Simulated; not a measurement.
# One crystal, many levels of theory: SnS2/SnS2 (1T multilayer)

What gap does each level of theory give for SnS2/SnS2 (1T multilayer), and in what time?

Calculated with an electronic-structure code; density functionals, hybrids and G0W0, plane waves, PAW.

Most raw output is cut from this account.

## 1. Set-up

The cell holds 6 atoms: 2 Sn and 4 S. Cell: a = 3.669 Å, b = 3.669 Å, c = 40.700 Å, α = 90.0°, β = 90.0°, γ = 120.0°. Regions: layer 1 (SnS2), 3 atoms (1 Sn and 2 S); layer 2 (SnS2), 3 atoms (1 Sn and 2 S). Vacuum lies along c.

The structure was relaxed with PBE-D3(BJ). At the settings of the band run the largest force is still 0.09 eV/Å. The runs that relaxed it are not among those shown. The Coulomb interaction is cut off across the vacuum.

The logs state that the PAW files were generated under PBE.

## 2. PBE on the 6×6×1 mesh

Levels along a band path and on the mesh show where this functional puts the band edges.

This step: DFT, PBE, plane waves, PAW; PAW set soft_1.

File input.yaml:

```yaml
crystal:
  lattice:
    - [3.6694479733, 0.0, 0.0]
    - [-1.8347239866, 3.1778351627, 0.0]
    - [0.0, 0.0, 40.7]
  atoms:
    - { symbol: Sn, position: [0.0, 0.0, 0.4286956786] }
    - { symbol: S, position: [0.3333333333, 0.6666666667, 0.4650319667] }
    - { symbol: S, position: [0.6666666667, 0.3333333333, 0.3923029132] }
    - { symbol: Sn, position: [0.0, 0.0, 0.5713043214] }
    - { symbol: S, position: [0.3333333333, 0.6666666667, 0.6076970868] }
    - { symbol: S, position: [0.6666666667, 0.3333333333, 0.5349680333] }
  periodic: [true, true, false]
kpoints:
  mp_grid: { grid: [6, 6, 1] }
  band_path:
    path:
      - [0, 0, 0]
      - [0.5, 0, 0]
      - [0.3333333333333, 0.3333333333333, 0]
      - [0, 0, 0]
    npoints: 10
hamiltonian:
  xc: pbe
  pseudopotentials: { kind: paw, paw: { folder: soft_1 } }
scf:
  occupations: { method: fermi_dirac, width: 0.02 }
  n_extra_bands: 6
output:
  eigenvalues: true
  forces: true
  stress: true
  write_density: true
  write_potential: true
  elf: true
  volumetric_format: npy
```

On the command line:

```bash
dft run input.yaml --threads 3 --pin off --max-ram 92160MiB --backend cuda --events-out ev --progress --plain --runs-dir out --devices 1 --max-vram 13GiB
```

The job ended after 9 s (1 × NVIDIA H100 80GB HBM3 (shared by 6 runs) with 3 threads of AMD EPYC 7R13 (Zen 3), shared host; peak memory 1.1 GiB; 16 s of CPU time).

Numbers from this step:

```
filled bands                    : 26
gap                             : 1.519 eV
valence top at                  : k = (0.150, 0.000, 0.000)
conduction bottom at            : M
least direct gap                : 1.734 eV
cell height                     : 40.70 Å
thickness between outer atoms   : 8.767 Å
ionisation potential (top face) : 6.739 eV
electron affinity (top face)    : 5.220 eV
```

Over mesh and path the gap is 1.519 eV, from k = (0.150, 0.000, 0.000) to k = (0.500, 0.000, 0.000). The least direct gap found is 1.734 eV, at k = (0.500, 0.000, 0.000).

## 3. PBE+SOC on the 6×6×1 mesh

This run has two-component orbitals with spin-orbit coupling.

This step: DFT, PBE with spin-orbit coupling, plane waves, PAW; PAW set soft_1.

Changes to input.yaml since step 2:

```diff
@@ -17,13 +17,16 @@
     path:
-      - [0, 0, 0]
-      - [0.5, 0, 0]
-      - [0.3333333333333, 0.3333333333333, 0]
-      - [0, 0, 0]
-    npoints: 10
+      - [0.0, 0.0, 0.0]
+      - [0.5, 0.0, 0.0]
+      - [0.3333333333, 0.3333333333, 0.0]
+      - [0.15, 0.0, 0.0]
+    npoints: 1
 hamiltonian:
   xc: pbe
-  pseudopotentials: { kind: paw, paw: { folder: soft_1 } }
+  pseudopotentials: { kind: paw_fr, paw: { folder: soft_1 } }
 scf:
-  occupations: { method: fermi_dirac, width: 0.02 }
-  n_extra_bands: 6
+  occupations: { method: fixed }
+  n_extra_bands: 12
+magnetization:
+  noncollinear: true
+  spin_orbit: true
 output:
@@ -32,5 +35 @@
   stress: true
-  write_density: true
-  write_potential: true
-  elf: true
-  volumetric_format: npy
```

Elapsed: 13 s, on 1 × NVIDIA H100 80GB HBM3 (shared by 6 runs) with 3 threads; peak memory 1.1 GiB.

Numbers from this step:

| Item | Value |
| --- | --- |
| gap | 1.520 eV |
| valence top at | k = (0.150, 0.000, 0.000) |
| conduction bottom at | M |
| least direct gap | 1.737 eV |
| cell height | 40.70 Å |
| thickness between outer atoms | 8.767 Å |
| ionisation potential (top face) | 6.734 eV |
| electron affinity (top face) | 5.214 eV |

Over mesh and listed points the gap is 1.520 eV, from k = (0.150, 0.000, 0.000) to k = (0.500, 0.000, 0.000). The least direct gap found is 1.737 eV, at k = (0.500, 0.000, 0.000). PBE+SOC against PBE: 1.520 − 1.519 = +0.001 eV, with the same mesh, set of files (read in its fully relativistic form for the spin-orbit run) and cutoff, and both edges at the same k points. The spin-orbit run sees mesh and listed points alone, so its gap is an upper bound: the coupling can move an edge off these points, and the change over the zone, its sign included where it is small, is not known.

## 4. HSE06 on the 6×6×1 mesh

HSE06 mixes in a quarter of exact exchange at short range.

This step: DFT, HSE06, plane waves, PAW; PAW set soft_1.

Changes to input.yaml since step 3:

```diff
@@ -23,13 +23,8 @@
 hamiltonian:
-  xc: pbe
-  pseudopotentials: { kind: paw_fr, paw: { folder: soft_1 } }
+  xc: hse06
+  pseudopotentials: { kind: paw, paw: { folder: soft_1 } }
 scf:
   occupations: { method: fixed }
-  n_extra_bands: 12
-magnetization:
-  noncollinear: true
-  spin_orbit: true
+  n_extra_bands: 6
 output:
   eigenvalues: true
-  forces: true
-  stress: true
```

Wall time 33 s (1 × NVIDIA H100 80GB HBM3 (shared by 6 runs) with 3 threads); peak memory 1.7 GiB; 47 s of CPU time.

Numbers from this step:

```
gap                             : 2.335 eV
valence top at                  : k = (0.150, 0.000, 0.000)
conduction bottom at            : M
least direct gap                : 2.575 eV
ionisation potential (top face) : 7.358 eV
electron affinity (top face)    : 5.023 eV
exact-exchange fraction         : 0.25
```

Over mesh and listed points the gap is 2.335 eV, from k = (0.150, 0.000, 0.000) to k = (0.500, 0.000, 0.000). The least direct gap found is 2.575 eV, at k = (0.500, 0.000, 0.000). HSE06 against PBE: 2.335 − 1.519 = +0.816 eV, with the same mesh, files and cutoff, and both edges at the same k points.

## 5. G0W0@PBE, 6×6×1 mesh, 631 empty bands, screening to 70 eV, PAW set soft_1 files

G0W0 replaces the xc potential by a self-energy built once from the orbitals of the start. Levels are corrected in the window of bands that the input names, at points of the mesh.

This step: G0W0 on PBE, plane waves, PAW; PAW set soft_1.

Changes to input.yaml since step 4:

```diff
@@ -15,11 +15,4 @@
   mp_grid: { grid: [6, 6, 1] }
-  band_path:
-    path:
-      - [0.0, 0.0, 0.0]
-      - [0.5, 0.0, 0.0]
-      - [0.3333333333, 0.3333333333, 0.0]
-      - [0.15, 0.0, 0.0]
-    npoints: 1
 hamiltonian:
-  xc: hse06
+  xc: pbe
   pseudopotentials: { kind: paw, paw: { folder: soft_1 } }
@@ -27,4 +20,8 @@
   occupations: { method: fixed }
-  n_extra_bands: 6
-output:
-  eigenvalues: true
+  convergence: { dr2_threshold: 1.0e-10 }
+gw:
+  n_empty_bands: 631
+  ecut_chi: 70.0
+  qp_bands: [v2, c2]
+  qp_kpoints: band_edges
+  screening: { model: contour_deformation }
```

Elapsed: 62 s, on 1 × NVIDIA H100 80GB HBM3 (shared by 6 runs) with 3 threads; peak memory 2.4 GiB; 99 s of CPU time.

This step gave:

```yaml
bands_summed: 657
plane_waves_in_the_screening_matrix: 673
g0w0_gap_over_the_corrected_points: 2.530 eV
k_of_the_valence_top: 0, 0.1667, 0
k_of_the_conduction_bottom: 0, -0.5, 0
starting_gap_on_the_mesh: 1.520 eV
z_at_the_valence_top: 0.7320
z_at_the_conduction_bottom: 0.7653
least_direct_g0w0_gap_over_the_corrected_points: 2.775 eV
```

Over all 7 irreducible mesh points the G0W0 gap is 2.530 eV, from k = (0.000, 0.167, 0.000) to k = (0.000, -0.500, 0.000). The PBE gap of this run on the mesh is 1.520 eV. The two states that bound the G0W0 gap lie that far apart at the start, so the correction of the gap is 2.530 − 1.520 = +1.010 eV.

## 6. Gap and time by level

Each gap is the least one over the points named; times are wall times on shared hosts, not benchmarks. A G0W0 time includes the run's own self-consistent start. Runs with listed points see these and the mesh alone, so an edge that moves elsewhere is missed. Rows marked * are further runs, not shown as steps, whose inputs differ from the G0W0 step on the same start in the columns given; solver thresholds can differ too. Symmetry makes (0.500, 0.000, 0.000) and (0.000, -0.500, 0.000) one point.

```
    level   mesh       files, cutoff  bands summed, screening                         points  gap (eV)            valence top       conduction bottom  least direct gap (eV)  time
      PBE  6×6×1  soft_1 PAW, 420 eV                        -                  mesh and path     1.519  (0.150, 0.000, 0.000)   (0.500, 0.000, 0.000)                  1.734   9 s
  PBE+SOC  6×6×1  soft_1 PAW, 420 eV                        -         mesh and listed points     1.520  (0.150, 0.000, 0.000)   (0.500, 0.000, 0.000)                  1.737  13 s
    HSE06  6×6×1  soft_1 PAW, 420 eV                        -         mesh and listed points     2.335  (0.150, 0.000, 0.000)   (0.500, 0.000, 0.000)                  2.575  33 s
G0W0@PBE*  6×6×1  soft_1 PAW, 420 eV               278, 38 eV  all 7 irreducible mesh points     2.535  (0.000, 0.167, 0.000)  (0.000, -0.500, 0.000)                  2.795  39 s
 G0W0@PBE  6×6×1  soft_1 PAW, 420 eV               657, 70 eV  all 7 irreducible mesh points     2.530  (0.000, 0.167, 0.000)  (0.000, -0.500, 0.000)                  2.775  62 s
```

## 7. Summary of results

| Property | Result |
| --- | --- |
| PBE, over mesh and path | 1.519 eV |
| PBE+SOC, over mesh and listed points | 1.520 eV |
| HSE06, over mesh and listed points | 2.335 eV |
| G0W0@PBE (657 bands, 6×6×1), over all 7 irreducible mesh points | 2.530 eV |
| known limits | finite bands, screening cutoff and k mesh; no spin-orbit coupling in G0W0; screening cutoff under 40 eV in some runs |

**Reading.** The rows run from 1.519 eV (PBE) to 2.535 eV (G0W0@PBE (278 bands, 6×6×1)). They differ in bands and screening cutoff of G0W0 and the points over which the gap was sought as well as in level, so only pairs that share these are like for like. PBE+SOC against PBE: 1.520 − 1.519 = +0.001 eV, with the same mesh, set of files (read in its fully relativistic form for the spin-orbit run) and cutoff, and both edges at the same k points. The spin-orbit run sees mesh and listed points alone, so its gap is an upper bound: the coupling can move an edge off these points, and the change over the zone, its sign included where it is small, is not known. HSE06 against PBE: 2.335 − 1.519 = +0.816 eV, with the same mesh, files and cutoff, and both edges at the same k points. G0W0@PBE (657 bands, 6×6×1) moves the gap of its own start on the mesh by 2.530 − 1.520 = +1.010 eV, between the same two levels. Over mesh and path, PBE puts the valence top at k = (0.150, 0.000, 0.000), which is no corrected point. The start's gap on the mesh of the G0W0 run, 1.520 eV, is no wider than the 1.519 eV found there, so it is not shown that this mesh misses an edge. Levels at other points were not corrected, so a lower G0W0 gap elsewhere in the zone is not ruled out. What spin-orbit coupling does to the G0W0 levels was not computed, so no sum with the G0W0 gap is formed. For G0W0@PBE: from 278 bands and 38 eV to 657 bands and 70 eV the gap moves by 2.530 − 2.535 = −0.005 eV; bands and screening cutoff rise together, so their parts are not told apart. Two runs can't test a law of convergence, so the limit is not known. The G0W0 runs are scalar-relativistic. No pair of G0W0 runs that differ in the mesh alone is shown (6×6×1 is a supercell whose nearest images lie 22 Å apart), so the error from the mesh is not known here. G0W0 is shown with one set of atomic data (soft_1 PAW), so the error from the files is not known here. A screening cutoff under 40 eV is crude: G0W0@PBE with 278 bands at 38 eV.

[Paths, hosts, dates, memory and timing lines, banners, echoed tables and standing remarks are left out of the program output.]

[Logs are printed without paths, hosts, clocks, repeated set-up lines and the standing remarks that a program may print on its own settings, such as how far it seeks lower states.]

[Runs of the session that timed out or met a known fault of the program may be left out.]

[Cells called generated may have been cut or substituted from an entry of the Crystallography Open Database or the Materials Project.]

[Hosts, paths, dates, database ids (printed as entryN), source tags and the programs' standing remarks are cut or masked in the printed files.]
